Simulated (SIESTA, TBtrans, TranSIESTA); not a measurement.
**Transport through 4 layers of MgO(001) between Pd(100) leads (relaxed at zero bias, lead layers held)**

Aim: how much does the transmission of 4 layers of MgO(001) between Pd(100) leads (relaxed at zero bias, lead layers held) hang on the level of theory, and what does each level cost? The current runs along the third cell vector; the first and last atoms are layers of the leads.

Main program and level: SIESTA 5.4.2, TranSIESTA 5.4.2 and TBtrans 5.4.2; PBE, numerical atomic orbitals (DZP), PseudoDojo norm-conserving files converted to PSML; other levels are named step by step, in the first sound run; inputs show where later runs differ.

In doubt: a PseudoDojo file used here is known to give poor structures and forces, which bears on pressures, cells, forces and phonons.

**1. The structure**

The cell holds 20 atoms: 12 Pd, 4 O and 4 Mg. Its edges and angles: a = 2.786 Å, b = 2.786 Å, c = 32.510 Å, α = 90.0°, β = 90.0°, γ = 90.0°. Regions: left electrode layer, 4 atoms (4 Pd); scattering region, 12 atoms (4 Pd, 4 O and 4 Mg); right electrode layer, 4 atoms (4 Pd). The structure's axis is c.

**2. Relaxation with the leads held**

Contact distances set the coupling to the leads, so they are relaxed before any transport step; the lead layers are held so that they stay copies of the electrode cell.

The input, RELAX.fdf:

```
SystemLabel RELAX
NumberOfAtoms 20
NumberOfSpecies 3
%block ChemicalSpeciesLabel
  1 46 Pd
  2 8 O
  3 12 Mg
%endblock ChemicalSpeciesLabel
LatticeConstant 1.0 Ang
%block LatticeVectors
  2.786001 0.000000 0.000000
  0.000000 2.786001 0.000000
  0.000000 0.000000 32.510000
%endblock LatticeVectors
AtomicCoordinatesFormat Ang
%block AtomicCoordinatesAndAtomicSpecies
  0.000000 0.000000 0.985000 1
  1.393000 1.393000 2.955000 1
  0.000000 0.000000 4.925000 1
  1.393000 1.393000 6.895000 1
  0.000000 0.000000 8.865000 1
  1.393000 1.393000 10.835000 1
  1.393000 1.393000 12.985000 2
  0.000000 0.000000 12.985000 3
  0.000000 0.000000 15.165000 2
  1.393000 1.393000 15.165000 3
  1.393000 1.393000 17.345000 2
  0.000000 0.000000 17.345000 3
  0.000000 0.000000 19.525000 2
  1.393000 1.393000 19.525000 3
  0.000000 0.000000 21.675000 1
  1.393000 1.393000 23.645000 1
  0.000000 0.000000 25.615000 1
  1.393000 1.393000 27.585000 1
  0.000000 0.000000 29.555000 1
  1.393000 1.393000 31.525000 1
%endblock AtomicCoordinatesAndAtomicSpecies
XC.Functional GGA
XC.Authors PBE
PAO.BasisSize DZP
PAO.EnergyShift 0.01 Ry
PAO.SplitNorm 0.15
Mesh.Cutoff 250 Ry
ElectronicTemperature 800 K
Spin non-polarized
MaxSCFIterations 70
SCF.MustConverge true
SCF.DM.Tolerance 0.001
SCF.H.Tolerance 0.01 eV
SCF.Mixer.Method Pulay
SCF.Mixer.Weight 0.05
SCF.Mixer.History 10
WriteMullikenPop 1
%block kgrid.MonkhorstPack
  6 0 0 0.0
  0 6 0 0.0
  0 0 2 0.0
%endblock kgrid.MonkhorstPack
Diag.ParallelOverK true
MD.TypeOfRun Broyden
MD.Steps 16
MD.MaxForceTol 0.08 eV/Ang
MD.MaxDispl 0.15 Ang
Geometry.Must.Converge false
WriteForces true
WriteMDXmol true
%block Geometry.Constraints
  atom [1 -- 4]
  atom [17 -- 20]
%endblock Geometry.Constraints
```

On the command line:

```bash
$ OMP_NUM_THREADS=1 mpirun -n 4 siesta RELAX.fdf > relax.out
```

Output:

```text
[set-up: chosen lines alone; mixer, timer, moment and ruler lines and repeats of a warning are left out throughout]
                           *  WELCOME TO SIESTA  *
reinit: Reading from file RELAX.fdf
reinit: System Label: RELAX
Semicore shell(s) with  8 electrons included in the valence for Pd
Semicore shell(s) with  8 electrons included in the valence for Mg
%block PAO.Basis                 # Define Basis set
# WARNING: This information might be incomplete!
Pd                    5                    # Species label, number of l-shells
 n=4   0   1                         # n, l, Nzeta
   2.568
   1.000
 n=5   0   2                         # n, l, Nzeta
   7.504      5.540
   1.000      1.000
 n=4   1   1                         # n, l, Nzeta
   2.914
   1.000
 n=5   1   1                         # n, l, Nzeta
   7.504
   1.000
 n=4   2   2                         # n, l, Nzeta
   4.908      3.224
   1.000      1.000
O                     2                    # Species label, number of l-shells
 n=2   0   2                         # n, l, Nzeta
   3.532      2.299
   1.000      1.000
 n=2   1   2 P   1                   # n, l, Nzeta, Polarization, NzetaPol
   4.300      2.782
   1.000      1.000
Mg                    4                    # Species label, number of l-shells
 n=2   0   1                         # n, l, Nzeta
   2.332
   1.000
 n=3   0   2                         # n, l, Nzeta
   7.124      5.248
   1.000      1.000
 n=2   1   1                         # n, l, Nzeta
   2.593
   1.000
 n=3   1   1                         # n, l, Nzeta
   7.124
   1.000
%endblock PAO.Basis
siesta: System type = bulk
initatomlists: Number of atoms, orbitals, and projectors:     20   316   300
redata: Spin configuration                          = none
redata: Mesh Cutoff                                 =   250.0000 Ry
redata: Max. number of SCF Iter                     =       70
Total number of electrons:   280.000000
siesta: k-grid: Number of k-points = 46
  [ 1 -- 4 ]
  [ 17 -- 20 ]
                        Begin Broyden opt. move =      0
Attempting to read DM from file... Failed...
InitMesh: MESH = 30 x 30 x 320 = 288000
InitMesh: Mesh cutoff (required, used) =   250.000   267.774 Ry
[...]
iscf     Eharris(eV)        E_KS(eV)     FreeEng(eV)     dDmax    Ef(eV) dHmax(eV)
   scf:    1   -52394.825580   -52491.359032   -52491.761240  1.437632 -4.841452 11.512221
   scf:    2   -52148.476662   -52383.766258   -52384.123886  0.148525 -4.977629 95.814234
   scf:    3   -52455.651338   -52491.754553   -52492.160540  0.140171 -4.913949 16.682077
   scf:    4   -52492.820983   -52495.398646   -52495.810733  0.085097 -5.017947  8.374704
   scf:    5   -52498.715919   -52498.163662   -52498.577638  0.167538 -5.237518 11.922777
   scf:    6   -52497.959615   -52498.152067   -52498.566125  0.003797 -5.233316 11.926125
   scf:    7   -52498.247562   -52498.234219   -52498.648424  0.002637 -5.227906 11.465331
   scf:    8   -52489.874983   -52497.479020   -52497.898100  0.108736 -5.088470 15.899229
   scf:    9   -52500.594810   -52499.643425   -52500.063828  0.016925 -5.100878  5.621183
   scf:   10   -52500.000776   -52499.924766   -52500.345056  0.008324 -5.108768  1.135801
   scf:   11   -52496.793374   -52498.838122   -52499.257701  0.028997 -5.195938  9.597655
   scf:   12   -52497.458464   -52499.551355   -52499.971042  0.027345 -5.123560  6.305435
[... 135 or more further cycles, with the geometry moves between them ...]
   scf:    8   -52496.758544   -52497.010394   -52497.437028  0.002309 -5.464470 15.670802
   scf:    9   -52496.443864   -52496.752852   -52497.178958  0.003866 -5.460253 17.005355
   scf:   10   -52390.595238   -52470.380837   -52470.795593  0.071127 -5.424516 49.034770
   scf:   11   -52509.113635   -52498.636282   -52499.065544  0.042456 -5.436406 10.488779
   scf:   12   -52495.423272   -52499.363270   -52499.792625  0.028455 -5.419826  9.022192
   scf:   13   -52492.599503   -52498.494160   -52498.923089  0.025114 -5.419595 12.002750
   scf:   14   -52500.492078   -52499.646730   -52500.075727  0.005961 -5.421491  7.152268
   scf:   15   -52499.105489   -52500.066804   -52500.496355  0.015917 -5.415318  3.651803
   scf:   16   -52500.230928   -52500.236589   -52500.666141  0.006161 -5.417621  0.107772
   scf:   17   -52500.236670   -52500.236666   -52500.666225  0.000304 -5.417264  0.036273
   scf:   18   -52500.236639   -52500.236659   -52500.666268  0.000556 -5.416546  0.038058
   scf:   19   -52500.236646   -52500.236682   -52500.666340  0.000145 -5.416437  0.009582
SCF Convergence by DM+H criterion
max |DM_out - DM_in|         :     0.0001454033
max |H_out - H_in|      (eV) :     0.0095824851
SCF cycle converged after 19 iterations
[...]
siesta: E_KS(eV) =           -52500.2367
[...]
Max    0.063246    constrained
[...]
outcoor: Relaxed atomic coordinates (Ang):
[...]
siesta: Final energy (eV):
siesta:  Band Struct. =   -9274.759493
siesta:       Kinetic =   19762.236407
siesta:       Hartree =   16059.072906
siesta:         Edftu =       0.000000
siesta:       Eso     =       0.000000
siesta:    Ext. field =       0.000000
siesta:         Exch. =   -7771.691144
siesta:         Corr. =    -468.710983
siesta:     Bulk bias =       0.000000
siesta:   Exch.-corr. =   -8240.402127
siesta:  Ion-electron =  -53792.570454
siesta:       Ion-ion =  -26288.573414
siesta:       Ekinion =       0.000000
siesta: D3 dispersion =       0.000000
siesta:         Total =  -52500.236682
siesta:         Fermi =      -5.416437
siesta: Atomic forces (eV/Ang):
siesta:      1   -0.000002   -0.000002   -0.025539
siesta:      2    0.000002    0.000002    0.018851
siesta:      3   -0.000002   -0.000002   -0.009536
siesta:      4    0.000001    0.000001   -0.393165
siesta:      5   -0.000001   -0.000000    0.029426
siesta:      6   -0.000001   -0.000001   -0.053178
siesta:      7    0.000000   -0.000000    0.062795
siesta:      8    0.000001    0.000001   -0.014284
siesta:      9    0.000001    0.000001   -0.001563
siesta:     10   -0.000001   -0.000000   -0.013596
siesta:     11   -0.000001   -0.000000    0.001670
siesta:     12    0.000000   -0.000000    0.013317
siesta:     13   -0.000000    0.000000   -0.063246
siesta:     14    0.000001    0.000000    0.014693
siesta:     15    0.000000    0.000000    0.053278
siesta:     16    0.000000    0.000000   -0.029176
siesta:     17   -0.000001   -0.000001    0.393773
siesta:     18    0.000002    0.000002    0.009715
siesta:     19   -0.000002   -0.000002   -0.019224
siesta:     20    0.000002    0.000002    0.024851
siesta: ----------------------------------------
siesta:    Tot   -0.000002   -0.000001   -0.000140
[...]
WARNING: BASIS_ENTHALPY and BASIS_HARRIS_ENTHALPY files are deprecated. They will be removed in future releases.
[...]
Mulliken Atomic Populations:
Atom #   charge [q] valence [e]  Species
     1     0.000503   17.999497  Pd
     2    -0.002968   18.002968  Pd
     3     0.002590   17.997410  Pd
     4     0.009130   17.990870  Pd
     5     0.016902   17.983098  Pd
     6    -0.015710   18.015710  Pd
     7    -0.995945    6.995945  O
     8     1.002813    8.997187  Mg
     9    -1.097304    7.097304  O
    10     1.079877    8.920123  Mg
    11    -1.097302    7.097302  O
    12     1.079867    8.920133  Mg
    13    -0.995938    6.995938  O
    14     1.002854    8.997146  Mg
    15    -0.015769   18.015769  Pd
    16     0.016868   17.983132  Pd
    17     0.009155   17.990845  Pd
    18     0.002683   17.997317  Pd
    19    -0.002858   18.002858  Pd
    20     0.000554   17.999446  Pd
--------------------
 Total    -0.000000
[...]
Job completed
Job completed
```

Run time: 6.6 min. Hardware: 4 MPI ranks of Arm Neoverse V1, shared host; peak memory 1 GiB.

The steps of the relaxation:

```
step  energy less that of the first step (eV)
   1                                   0.0000
   2                                  -0.1726
   3                                  -0.2331
   4                                  -0.2594
   5                                  -0.2580
```

The atoms that moved most (Å):

```
atom     dx     dy      dz  length
 Pd6  0.000  0.000  -0.097   0.097
Pd15  0.000  0.000   0.097   0.097
  O7  0.000  0.000   0.083   0.083
 O13  0.000  0.000  -0.083   0.083
Pd16  0.000  0.000   0.068   0.068
 Pd5  0.000  0.000  -0.068   0.068
Mg12  0.000  0.000  -0.027   0.027
Mg10  0.000  0.000   0.027   0.027
```

The relaxed structure:

```xyz
20
Lattice="2.7860 0.0000 0.0000 0.0000 2.7860 0.0000 0.0000 0.0000 32.5100" Properties=species:S:1:pos:R:3 pbc="T T T"
Pd    0.0000    0.0000    0.9850
Pd    1.3930    1.3930    2.9550
Pd    0.0000    0.0000    4.9250
Pd    1.3930    1.3930    6.8950
Pd    0.0000    0.0000    8.7968
Pd    1.3930    1.3930   10.7380
O     1.3930    1.3930   13.0682
Mg    0.0000    0.0000   12.9873
O     0.0000    0.0000   15.1791
Mg    1.3930    1.3930   15.1919
O     1.3930    1.3930   17.3308
Mg    0.0000    0.0000   17.3180
O     0.0000    0.0000   19.4418
Mg    1.3930    1.3930   19.5226
Pd    0.0000    0.0000   21.7720
Pd    1.3930    1.3930   23.7132
Pd    0.0000    0.0000   25.6150
Pd    1.3930    1.3930   27.5850
Pd    0.0000    0.0000   29.5550
Pd    1.3930    1.3930   31.5250
```

Numbers from this step:

| Property | Result |
| --- | --- |
| free energy | -52500.6663 eV |
| Fermi energy | -5.416 eV |
| orbitals | 316 |
| largest force component on a free atom | 0.06325 eV/Å |
| geometry steps | 6 |

The path lists 5 of the run's 6 geometries; the energy of the last one is missing from the table. From the first geometry to the last the energy changes by -0.273 eV.

**3. Bulk run of the lead**

This step: PBE, numerical atomic orbitals (DZP), PseudoDojo norm-conserving files converted to PSML; periodic bulk run (SIESTA 5.4.2).

System of this step: principal layer of the lead. Symmetry: Fm-3m, No. 225, cubic system. The conventional cell has a = 3.940 Å, b = 3.940 Å, c = 3.940 Å, α = 90.00°, β = 90.00°, γ = 90.00°. Nearest to Pd lie 12 Pd at 2.79 Å.

The half-infinite leads enter through self-energies, which come from the Hamiltonian of one bulk principal layer. This run also gives the lead's Fermi level, to which the junction is matched.

The input, ELEC.fdf:

```
SystemLabel ELEC
NumberOfAtoms 4
NumberOfSpecies 3
%block ChemicalSpeciesLabel
  1 46 Pd
  2 8 O
  3 12 Mg
%endblock ChemicalSpeciesLabel
LatticeConstant 1.0 Ang
%block LatticeVectors
  2.786001 0.000000 0.000000
  0.000000 2.786001 0.000000
  0.000000 0.000000 7.880000
%endblock LatticeVectors
AtomicCoordinatesFormat Ang
%block AtomicCoordinatesAndAtomicSpecies
  0.000000 0.000000 0.985000 1
  1.393000 1.393000 2.955000 1
  0.000000 0.000000 4.925000 1
  1.393000 1.393000 6.895000 1
%endblock AtomicCoordinatesAndAtomicSpecies
XC.Functional GGA
XC.Authors PBE
PAO.BasisSize DZP
PAO.EnergyShift 0.01 Ry
PAO.SplitNorm 0.15
Mesh.Cutoff 300 Ry
ElectronicTemperature 300 K
Spin non-polarized
MaxSCFIterations 200
SCF.MustConverge true
SCF.DM.Tolerance 0.0001
SCF.H.Tolerance 0.001 eV
SCF.Mixer.Method Pulay
SCF.Mixer.Weight 0.05
SCF.Mixer.History 10
WriteMullikenPop 1
%block kgrid.MonkhorstPack
  10 0 0 0.0
  0 10 0 0.0
  0 0 12 0.0
%endblock kgrid.MonkhorstPack
Diag.ParallelOverK true
TS.HS.Save true
TS.DE.Save true
```

On the command line:

```bash
$ OMP_NUM_THREADS=1 mpirun -n 4 siesta ELEC.fdf > dzp.lead.out
```

Output:

```text
[set-up: chosen lines alone; mixer, timer, moment and ruler lines and repeats of a warning are left out throughout]
                           *  WELCOME TO SIESTA  *
reinit: Reading from file ELEC.fdf
reinit: System Label: ELEC
Semicore shell(s) with  8 electrons included in the valence for Pd
Semicore shell(s) with  8 electrons included in the valence for Mg
%block PAO.Basis                 # Define Basis set
# WARNING: This information might be incomplete!
Pd                    5                    # Species label, number of l-shells
 n=4   0   1                         # n, l, Nzeta
   2.568
   1.000
 n=5   0   2                         # n, l, Nzeta
   7.504      5.540
   1.000      1.000
 n=4   1   1                         # n, l, Nzeta
   2.914
   1.000
 n=5   1   1                         # n, l, Nzeta
   7.504
   1.000
 n=4   2   2                         # n, l, Nzeta
   4.908      3.224
   1.000      1.000
O                     2                    # Species label, number of l-shells
 n=2   0   2                         # n, l, Nzeta
   3.532      2.299
   1.000      1.000
 n=2   1   2 P   1                   # n, l, Nzeta, Polarization, NzetaPol
   4.300      2.782
   1.000      1.000
Mg                    4                    # Species label, number of l-shells
 n=2   0   1                         # n, l, Nzeta
   2.332
   1.000
 n=3   0   2                         # n, l, Nzeta
   7.124      5.248
   1.000      1.000
 n=2   1   1                         # n, l, Nzeta
   2.593
   1.000
 n=3   1   1                         # n, l, Nzeta
   7.124
   1.000
%endblock PAO.Basis
siesta: System type = bulk
initatomlists: Number of atoms, orbitals, and projectors:      4    76    72
redata: Spin configuration                          = none
redata: Mesh Cutoff                                 =   300.0000 Ry
redata: Max. number of SCF Iter                     =      200
Total number of electrons:    72.000000
siesta: k-grid: Number of k-points = 660
Attempting to read DM from file... Failed...
InitMesh: MESH = 30 x 30 x 90 = 81000
InitMesh: Mesh cutoff (required, used) =   300.000   320.466 Ry
[...]
iscf     Eharris(eV)        E_KS(eV)     FreeEng(eV)     dDmax    Ef(eV) dHmax(eV)
   scf:    1   -14725.057125   -14742.660327   -14742.678806  0.466434 -4.841971  2.662520
   scf:    2   -14743.026665   -14742.847388   -14742.866077  0.018898 -4.928689  2.325930
   scf:    3   -14743.662097   -14743.442503   -14743.462160  0.126323 -5.528713  0.020586
   scf:    4   -14743.442671   -14743.442655   -14743.462387  0.002523 -5.523329  0.028865
   scf:    5   -14743.442400   -14743.442531   -14743.462497  0.002480 -5.542450  0.002023
   scf:    6   -14743.442509   -14743.442523   -14743.462489  0.000555 -5.545752  0.008647
   scf:    7   -14743.442534   -14743.442532   -14743.462497  0.000511 -5.543015  0.001032
   scf:    8   -14743.442532   -14743.442532   -14743.462497  0.000015 -5.543115  0.000765
SCF Convergence by DM+H criterion
max |DM_out - DM_in|         :     0.0000151580
max |H_out - H_in|      (eV) :     0.0007646524
SCF cycle converged after 8 iterations
[...]
siesta: E_KS(eV) =           -14743.4425
[...]
Max    0.003963    constrained
[...]
siesta: Final energy (eV):
siesta:  Band Struct. =   -2363.093347
siesta:       Kinetic =    4937.401869
siesta:       Hartree =    2874.045470
siesta:         Edftu =       0.000000
siesta:       Eso     =       0.000000
siesta:    Ext. field =       0.000000
siesta:         Exch. =   -2170.449591
siesta:         Corr. =    -130.508241
siesta:     Bulk bias =       0.000000
siesta:   Exch.-corr. =   -2300.957832
siesta:  Ion-electron =  -11146.186158
siesta:       Ion-ion =   -9107.745881
siesta:       Ekinion =       0.000000
siesta: D3 dispersion =       0.000000
siesta:         Total =  -14743.442532
siesta:         Fermi =      -5.543115
[...]
WARNING: BASIS_ENTHALPY and BASIS_HARRIS_ENTHALPY files are deprecated. They will be removed in future releases.
[...]
Mulliken Atomic Populations:
Atom #   charge [q] valence [e]  Species
     1    -0.000000   18.000000  Pd
     2     0.000000   18.000000  Pd
     3    -0.000000   18.000000  Pd
     4     0.000000   18.000000  Pd
--------------------
 Total    -0.000000
[...]
Job completed
Job completed
```

It took 13 s on 4 MPI ranks; peak memory 0.73 GiB.

This step gave:

- free energy: -14743.4625 eV
- Fermi energy: -5.543 eV
- orbitals: 76
- largest coupling past the next principal layer: 0 eV

SIESTA lists orbital radii in bohr. The longest on the lead's atoms, 7.50 bohr, is 3.97 Å, so two such orbitals overlap up to 7.94 Å; the nearest atoms of layers two apart are 10.05 Å apart. The projectors of the pseudopotentials let the Hamiltonian reach a little farther than the overlap.

The open system couples each principal layer to its neighbours alone. The stored Hamiltonian has no element past the next layer.

(Part 1 of 4 ends here.)

[Logs are printed without paths, hosts, clocks, repeated set-up lines and the standing remarks that a program may print on its own settings, such as how far it seeks lower states.]

[Hosts, paths, dates, database ids (printed as entryN), source tags and the programs' standing remarks are cut or masked in the printed files.]

[The hand estimate by Mott's formula is printed only where it lies within 25 % of the full integral.]
